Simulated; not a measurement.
# CeO2/CaF2: band offsets and transmission through a thin layer

Is the second crystal in CeO2/CaF2 a barrier for electrons, for holes, or both? The lead is CeO2 fluorite(111) and the layer set into it CaF2 fluorite(111), on a common net of side 3.861 Å (+0.0 % and -0.9 % against typed lattice constants near PBE's). Layer spacings come from each crystal relaxed along the normal on that net, and the joins take bond lengths estimated from both crystals. The first steps treat the bulk crystals alone.

Method: PBE DFT, plane waves, PAW files, in the first sound run; inputs show where later runs differ.

Most raw output is cut from this account.

## (1) The structure

The structure is cubic, space group Fm-3m (No. 225). The conventional cell has a = 5.460 Å, b = 5.460 Å, c = 5.460 Å, α = 90.00°, β = 90.00°, γ = 90.00°. Nearest to O lie 4 Ce at 2.36 Å. Nearest to Ce lie 8 O at 2.36 Å. Farther neighbours and most contacts between anions are not listed.

## (2) Relaxing along the normal, strain 0.0001, crystal CeO2 fluorite(111)

The crystal is held to the common net and relaxed along the normal.

Contents of input.yaml:

```yaml
crystal:
  lattice:
    - [3.861, 0.0, 0.0]
    - [-1.9305, 3.343724084, 0.0]
    - [0.0, 0.0, 9.456659668]
  atoms:
    - { symbol: O, position: [0.0, 0.0, 0.0] }
    - { symbol: Ce, position: [0.3333333333, 0.6666666667, 0.0833333333] }
    - { symbol: O, position: [0.6666666667, 0.3333333333, 0.1666666667] }
    - { symbol: O, position: [0.3333333333, 0.6666666667, 0.3333333333] }
    - { symbol: Ce, position: [0.6666666667, 0.3333333333, 0.4166666667] }
    - { symbol: O, position: [0.0, 0.0, 0.5] }
    - { symbol: O, position: [0.6666666667, 0.3333333333, 0.6666666667] }
    - { symbol: Ce, position: [0.0, 0.0, 0.75] }
    - { symbol: O, position: [0.3333333333, 0.6666666667, 0.8333333333] }
kpoints:
  mp_grid: { grid: [8, 8, 4] }
scf:
  occupations: { method: fixed }
  max_iter: 120
hamiltonian:
  xc: pbe
output: {}
relax:
  f_tol: 0.01
  max_steps: 40
  cell: { fix: [a, b, angles] }
```

The run is started by

```bash
$ dft run input.yaml --threads 4 --pin off --max-ram 10240MiB --backend cpu --events-out ev --progress --plain --runs-dir out
```

The job ended after 18 s (4 threads of Arm Neoverse V2, shared host; peak memory 0.56 GiB; 66 s of CPU time).

Step by step:

```
step  energy less that of the first step (eV)  largest force component (eV/Å)  pressure (GPa)  volume (Å³)
   1                                   0.0000                          0.0001            0.40       122.09
   2                                   0.0010                          0.0215           -0.03       122.37
   3                                   0.0004                          0.0056            0.13       122.26
  4*                                  -0.0002                          0.0055            0.14       122.26
   5                                  -0.0001                          0.0002            0.11       122.29
  6*                                  -0.0002                          0.0002            0.11       122.29
```

Relaxation steps marked * repeat the geometry before them on a plane-wave basis chosen anew for their cell, so energy and pressure can jump there.

The run keeps the 36 symmetry operations that it works with, so distortions that break them were not tested.

```
     cell as run  before  after  change
           a (Å)   3.861  3.861  -0.0 %
           b (Å)   3.861  3.861  -0.0 %
           c (Å)   9.457  9.472  +0.2 %
volume (Å³/atom)   13.57  13.59  +0.2 %
```

This step gave:

```
free energy  : -23147.4785 eV
Fermi energy : 10.74 eV
pressure     : 0.1077 GPa
```

The cell grew by 0.2 % in volume.

## (3) Band edges, strain 0.0001, crystal CeO2 fluorite(111)

The band edges of this cell are searched, off the mesh as well.

Contents of input.yaml:

```yaml
crystal:
  lattice:
    - [3.861, 0.0, 0.0]
    - [-1.9305, 3.343724084, 0.0]
    - [0.0, 0.0, 9.4723434526]
  atoms:
    - { symbol: O, position: [0.0, 0.0, -1.89246e-05] }
    - { symbol: Ce, position: [0.3333333333, 0.6666666667, 0.0833333333] }
    - { symbol: O, position: [0.6666666667, 0.3333333333, 0.1666855913] }
    - { symbol: O, position: [0.3333333333, 0.6666666667, 0.3333144087] }
    - { symbol: Ce, position: [0.6666666667, 0.3333333333, 0.4166666667] }
    - { symbol: O, position: [0.0, 0.0, 0.5000189246] }
    - { symbol: O, position: [0.6666666667, 0.3333333333, 0.666647742] }
    - { symbol: Ce, position: [0.0, 0.0, 0.75] }
    - { symbol: O, position: [0.3333333333, 0.6666666667, 0.833352258] }
kpoints:
  mp_grid: { grid: [8, 8, 4] }
  band_path: { path: [VBM, CBM], npoints: 24 }
scf:
  occupations: { method: fixed }
  max_iter: 120
hamiltonian:
  xc: pbe
output:
  eigenvalues: true
checkpoint:
  write: CeO2.run
  compress: false
  write_wavefunctions: false
```

The job ended after 16 s (4 threads; peak memory 0.53 GiB).

Numbers from this step:

| Property | Result |
| --- | --- |
| free energy | -23147.4786 eV |
| gap on the k-mesh | 1.900 eV |
| gap on path | 1.891 eV, by band count; negative where bands overlap |
| edge places on path | 0, 0.9339 1/A along the path |

Electronic bands along the path, in eV, zero at the Fermi level (highest filled level under fixed occupations); v1 is the highest filled band, c1 the lowest empty one:

```
  point     v4     v3     v2     v1    c1    c2    c3    c4
    VBM  -0.79  -0.28  -0.27   0.01  1.97  1.97  1.99  2.05
halfway  -0.62  -0.36  -0.15  -0.15  1.98  2.04  2.08  2.12
    CBM  -0.66  -0.66  -0.66  -0.66  1.90  2.07  2.07  2.18
```

The searched edges give 1.89 eV, against 1.90 eV on the mesh.

## (4) Relaxing along the normal, strain -0.009, crystal CaF2 fluorite(111)

System of this step: CaF2. The structure is trigonal, space group R-3m (No. 166). The conventional cell has a = 3.861 Å, b = 3.861 Å, c = 9.604 Å, α = 90.00°, β = 90.00°, γ = 120.00°. F has 4 Ca at 2.37 to 2.40 Å nearest. Nearest to Ca lie 8 F at 2.37 to 2.40 Å. Farther neighbours and most contacts between anions are not listed.

Contents of input.yaml:

```yaml
crystal:
  lattice:
    - [3.861, 0.0, 0.0]
    - [-1.9305, 3.343724084, 0.0]
    - [0.0, 0.0, 9.6038839867]
  atoms:
    - { symbol: F, position: [0.0, 0.0, 0.0] }
    - { symbol: Ca, position: [0.3333333333, 0.6666666667, 0.0833333333] }
    - { symbol: F, position: [0.6666666667, 0.3333333333, 0.1666666667] }
    - { symbol: F, position: [0.3333333333, 0.6666666667, 0.3333333333] }
    - { symbol: Ca, position: [0.6666666667, 0.3333333333, 0.4166666667] }
    - { symbol: F, position: [0.0, 0.0, 0.5] }
    - { symbol: F, position: [0.6666666667, 0.3333333333, 0.6666666667] }
    - { symbol: Ca, position: [0.0, 0.0, 0.75] }
    - { symbol: F, position: [0.3333333333, 0.6666666667, 0.8333333333] }
kpoints:
  mp_grid: { grid: [8, 8, 4] }
scf:
  occupations: { method: fixed }
  max_iter: 120
hamiltonian:
  xc: pbe
output: {}
relax:
  f_tol: 0.01
  max_steps: 40
  cell: { fix: [a, b, angles] }
```

Elapsed: 12 s, on 4 threads; peak memory 0.51 GiB; 47 s of CPU time.

Step by step:

```
step  energy less that of the first step (eV)  largest force component (eV/Å)  pressure (GPa)  volume (Å³)
   1                                   0.0000                          0.0359            1.01       123.99
   2                                   0.0006                          0.0126            0.68       124.43
   3                                   0.0002                          0.0012            0.74       124.35
  4*                                  -0.0012                          0.0012            0.77       124.35
   5                                  -0.0010                          0.0004            0.73       124.40
  6*                                  -0.0011                          0.0004            0.73       124.40
```

Relaxation steps marked * repeat the geometry before them on a plane-wave basis chosen anew for their cell, so energy and pressure can jump there.

The run keeps the 36 symmetry operations that it works with, so distortions that break them were not tested.

```
conventional cell, symmetrised  before  after  change
                         a (Å)   3.861  3.861  -0.0 %
                         b (Å)   3.861  3.861  -0.0 %
                         c (Å)   9.604  9.636  +0.3 %
              volume (Å³/atom)   13.78  13.82  +0.3 %
```

Final coordinates:

```cif
data_structure
_symmetry_space_group_name_H-M 'P 1'
_symmetry_Int_Tables_number 1
_cell_length_a 3.8610
_cell_length_b 3.8610
_cell_length_c 9.6362
_cell_angle_alpha 90.000
_cell_angle_beta 90.000
_cell_angle_gamma 120.000
_cell_volume 124.40
loop_
_atom_site_label
_atom_site_type_symbol
_atom_site_fract_x
_atom_site_fract_y
_atom_site_fract_z
_atom_site_occupancy
F1 F 0.00000 0.00000 0.99934 1
Ca2 Ca 0.33333 0.66667 0.08333 1
F3 F 0.66667 0.33333 0.16732 1
F4 F 0.33333 0.66667 0.33268 1
Ca5 Ca 0.66667 0.33333 0.41667 1
F6 F 0.00000 0.00000 0.50066 1
F7 F 0.66667 0.33333 0.66601 1
Ca8 Ca 0.00000 0.00000 0.75000 1
F9 F 0.33333 0.66667 0.83399 1
```

Numbers from this step:

```yaml
free_energy: -10319.4247 eV
fermi_energy: 3.156 eV
pressure: 0.7316 GPa
```

The cell grew by 0.3 % in volume. First to last step the energy falls by 0.001 eV, across changes of basis; the largest move, 0.006 Å, is that of F6 and 5 other atoms alike.

## (5) The bulk crystal and its band edges, strain -0.009, crystal CaF2 fluorite(111)

The band edges of the next crystal.

Contents of input.yaml:

```yaml
crystal:
  lattice:
    - [3.861, 0.0, 0.0]
    - [-1.9305, 3.343724084, 0.0]
    - [0.0, 0.0, 9.636150642]
  atoms:
    - { symbol: F, position: [0.0, 0.0, -0.0006576906] }
    - { symbol: Ca, position: [0.3333333333, 0.6666666667, 0.0833333333] }
    - { symbol: F, position: [0.6666666667, 0.3333333333, 0.1673243573] }
    - { symbol: F, position: [0.3333333333, 0.6666666667, 0.3326756427] }
    - { symbol: Ca, position: [0.6666666667, 0.3333333333, 0.4166666667] }
    - { symbol: F, position: [0.0, 0.0, 0.5006576906] }
    - { symbol: F, position: [0.6666666667, 0.3333333333, 0.6660089761] }
    - { symbol: Ca, position: [0.0, 0.0, 0.75] }
    - { symbol: F, position: [0.3333333333, 0.6666666667, 0.8339910239] }
kpoints:
  mp_grid: { grid: [8, 8, 4] }
  band_path: { path: [VBM, CBM], npoints: 24 }
scf:
  occupations: { method: fixed }
  max_iter: 120
hamiltonian:
  xc: pbe
output:
  eigenvalues: true
checkpoint:
  write: CaF2.run
  compress: false
  write_wavefunctions: false
```

It took 9.2 s on 4 threads; peak memory 0.47 GiB.

Numbers from this step:

- free energy: -10319.4257 eV
- gap on the k-mesh: 7.196 eV
- gap on path: 7.196 eV, by band count; negative where bands overlap
- edge places on path: 0, 0.9395 1/A along the path

The electronic bands at the labelled points (eV, zero at the Fermi level (highest filled level under fixed occupations); v1 is the highest filled band, c1 the lowest empty one):

```
  point     v4     v3     v2     v1    c1
    VBM  -0.55  -0.37  -0.33   0.00  8.08
halfway  -0.41  -0.36  -0.36  -0.20  8.39
    CBM  -0.64  -0.26  -0.26  -0.24  7.20
```

The searched edges give 7.20 eV, as on the mesh.

## (6) T(E) of the stack, stack CeO2 18 / CaF2 3, barrier thickness 3.2 Å

This step: PBE DFT, plane waves, PAW files; ballistic transmission by layer matching, the first crystal as both leads.

System of this step: CeO2 (18) / CaF2 (3). The cell holds 21 atoms: 12 O, 6 Ce, 2 F and 1 Ca. Cell: a = 3.861 Å, b = 3.861 Å, c = 22.269 Å, α = 95.0°, β = 85.0°, γ = 120.0°. Regions: 0: CeO2, 18 atoms (12 O and 6 Ce); 1: CaF2, 3 atoms (2 F and 1 Ca). The structure's axis is c.

The layer is set into the first crystal, whose middle serves as both leads. T(E) is solved over a window about the lead's gap, at the wavevectors (0, 0) and (0.2656, 0.2708).

Contents of input.yaml:

```yaml
crystal:
  lattice:
    - [3.861, 0.0, 0.0]
    - [-1.9305, 3.343724084, 0.0]
    - [1.9305, -1.1145746947, 22.1567371192]
  atoms:
    - { symbol: O, position: [0.0, 0.0, 0.0] }
    - { symbol: Ce, position: [0.3214552123, 0.6785447877, 0.0356343631] }
    - { symbol: O, position: [0.6429104246, 0.3570895754, 0.0712687261] }
    - { symbol: O, position: [0.2858316367, 0.7141683633, 0.14250509] }
    - { symbol: Ce, position: [0.607286849, 0.392713151, 0.1781394531] }
    - { symbol: O, position: [-0.0712579387, 0.0712579387, 0.2137738162] }
    - { symbol: O, position: [0.5716632733, 0.4283367267, 0.28501018] }
    - { symbol: Ce, position: [-0.1068815144, 0.1068815144, 0.3206445431] }
    - { symbol: O, position: [0.2145736979, 0.7854263021, 0.3562789062] }
    - { symbol: O, position: [-0.14250509, 0.14250509, 0.42751527] }
    - { symbol: Ce, position: [0.1789501223, 0.8210498777, 0.4631496331] }
    - { symbol: O, position: [0.5004053346, 0.4995946654, 0.4987839962] }
    - { symbol: O, position: [0.1433265467, 0.8566734533, 0.57002036] }
    - { symbol: Ce, position: [0.464781759, 0.535218241, 0.6056547231] }
    - { symbol: O, position: [-0.2137630287, 0.2137630287, 0.6412890862] }
    - { symbol: O, position: [0.4291581833, 0.5708418167, 0.7125254501] }
    - { symbol: Ce, position: [-0.2493866044, 0.2493866044, 0.7481598131] }
    - { symbol: O, position: [0.0720686079, 0.9279313921, 0.7837941762] }
    - { symbol: F, position: [-0.285122896, 0.285122896, 0.855368688] }
    - { symbol: Ca, position: [0.036034304, 0.963965696, 0.8918970881] }
    - { symbol: F, position: [0.3571915039, 0.6428084961, 0.9284254882] }
kpoints:
  mp_grid: { grid: [8, 8, 1] }
scf:
  occupations: { method: fixed }
  max_iter: 120
hamiltonian:
  xc: pbe
output:
  eigenvalues: true
  transmission:
    leads: [[7, 10]]
    kpoints: [[0.0, 0.0], [0.2656, 0.2708]]
    e_range: [-1.5, 3.9]
    de: 0.07
  write_potential: true
  write_density: true
  volumetric_format: npy
```

Wall time 21 s (4 threads); peak memory 1.2 GiB; 81 s of CPU time.

Numbers from this step:

```
free energy                                     : -49734.3376 eV
Fermi energy                                    : 9.920 eV
gap on the k-mesh                               : 1.931 eV
potential step in the lower lead                : 4.1 meV
slowest decay in the lead, at its filling level : 0.4717 Å⁻¹
```

One spin. The transmission, mean over the listed wavevectors by energy, zero at the highest filled level on the SCF mesh:

```
energy (eV)  transmission, mean over the listed wavevectors
      -1.50                                           0.103
      -1.36                                           0.890
      -1.22                                          0.0352
      -1.08                                          0.0317
      -0.94                                           0.964
      -0.80                                           0.582
      -0.66                                          0.0283
      -0.45                                          1.6e-5
      -0.31                                          0.0159
      -0.24                                           0.250
      -0.17                                           0.205
      -0.03                                          0.0556
       0.11                                               0
       0.25                                               0
       0.39                                               0
       0.53                                               0
       0.67                                               0
       0.81                                               0
       0.95                                               0
       1.09                                               0
       1.30                                               0
       1.44                                               0
       1.58                                               0
       1.72                                               0
       1.86                                               0
       2.00                                         0.00792
       2.14                                         0.00718
       2.28                                          0.0332
       2.42                                         0.00244
       2.56                                               0
       2.70                                           0.117
       2.84                                          0.0185
       3.05                                          5.8e-5
       3.19                                               0
       3.33                                               0
       3.47                                               0
       3.61                                               0
       3.75                                               0
       3.89                                               0
```

Lower lead, k parallel (0, 0); values up to 1.5 1/Å, a degenerate pair printed once or twice; energies at which all values exceed this have no row. Im kz of the slowest decaying states against energy, zero at the highest filled level on the SCF mesh:

```
energy (eV)  decay 1 (Å⁻¹)  decay 2 (Å⁻¹)  decay 3 (Å⁻¹)  decay 4 (Å⁻¹)
    -1.5000          0.440          0.534              -              -
    -1.2200         0.0318          0.320          0.486              -
    -1.0100          0.268          0.417          0.417              -
    -0.7300          0.231          0.351              -              -
    -0.5200         0.0988          0.158          0.158          0.387
    -0.2400          0.312          0.420          0.480          0.480
    -0.0300          0.384          0.438          0.582          0.592
     0.2500          0.447          0.456          0.630          0.711
     0.5300          0.468          0.492          0.675          0.841
     0.7400          0.475          0.519          0.710           1.07
     1.0200          0.481          0.548          0.772           1.06
     1.2300          0.484          0.568          0.862           1.05
     1.5100          0.374          0.594          0.597          0.856
     1.7200          0.267          0.614          0.719          0.727
     2.0000          0.576          0.646          0.922           1.23
     2.2800          0.488          0.694          0.831          0.944
     2.4900          0.383          0.747           1.19           1.20
     2.7700          0.262          0.262          0.873           1.34
     2.9800          0.210          0.233          0.233          0.309
     3.2600          0.333          0.357          0.426          0.502
     3.4700          0.373          0.398          0.398          0.483
     3.7500          0.400          0.427          0.548          0.560
```

Lower lead, k parallel (0.2656, 0.2708); values up to 1.5 1/Å, a degenerate pair printed once or twice; energies at which all values exceed this have no row. The Im kz of the slowest decaying states by energy, zero at the highest filled level on the SCF mesh:

```
energy (eV)  decay 1 (Å⁻¹)  decay 2 (Å⁻¹)  decay 3 (Å⁻¹)  decay 4 (Å⁻¹)
      -1.50          0.120          0.260          0.264          0.416
      -1.29         0.0502          0.203          0.262          0.263
      -1.08          0.160          0.163          0.906           1.44
      -0.87         0.0941          0.373          0.950           1.35
      -0.66         0.0597         0.0941         0.0953          0.108
      -0.45          0.150          0.151          0.421          0.431
      -0.24         0.0305          0.505          0.512           1.04
      -0.03          0.252          0.256          0.561          0.568
       0.04         0.0549          0.283          0.287          0.577
       0.25          0.284          0.352          0.355          0.615
       0.46          0.378          0.401          0.402          0.645
       0.67          0.437          0.438          0.438          0.668
       0.88          0.464          0.465          0.479          0.683
       1.09          0.486          0.486          0.507          0.691
       1.30          0.504          0.504          0.528          0.688
       1.51          0.523          0.524          0.547          0.673
       1.72          0.514          0.518          0.584          0.756
       1.93          0.379          0.380          0.385          0.485
       2.14          0.297          0.327          0.331          0.600
       2.35          0.243          0.281          0.519          0.641
       2.63          0.271          0.277          0.477          0.642
       2.84          0.408          0.411          0.549          0.626
       3.05          0.465          0.468          0.564          0.598
       3.26          0.509          0.511          0.513          0.527
       3.47          0.527          0.533          0.543          0.545
       3.68          0.533          0.537          0.539          0.570
       3.89          0.525          0.529          0.534          0.594
```

At the listed wavevectors the lead's channels close after -0.03 eV and open again at +1.93 eV (grid energies). At +2.13 eV, 0.2 eV over the upper of these grid energies, the mean transmission is 0.0073, and at -0.23 eV it is 0.24. In the worse lead the potential repeats within 4.1 meV, which the program lets pass.

[end of part 1 of 3]

[Logs are printed without paths, hosts, clocks, repeated set-up lines and the standing remarks that a program may print on its own settings, such as how far it seeks lower states.]

[Hosts, paths, dates, database ids (printed as entryN), source tags and the programs' standing remarks are cut or masked in the printed files.]
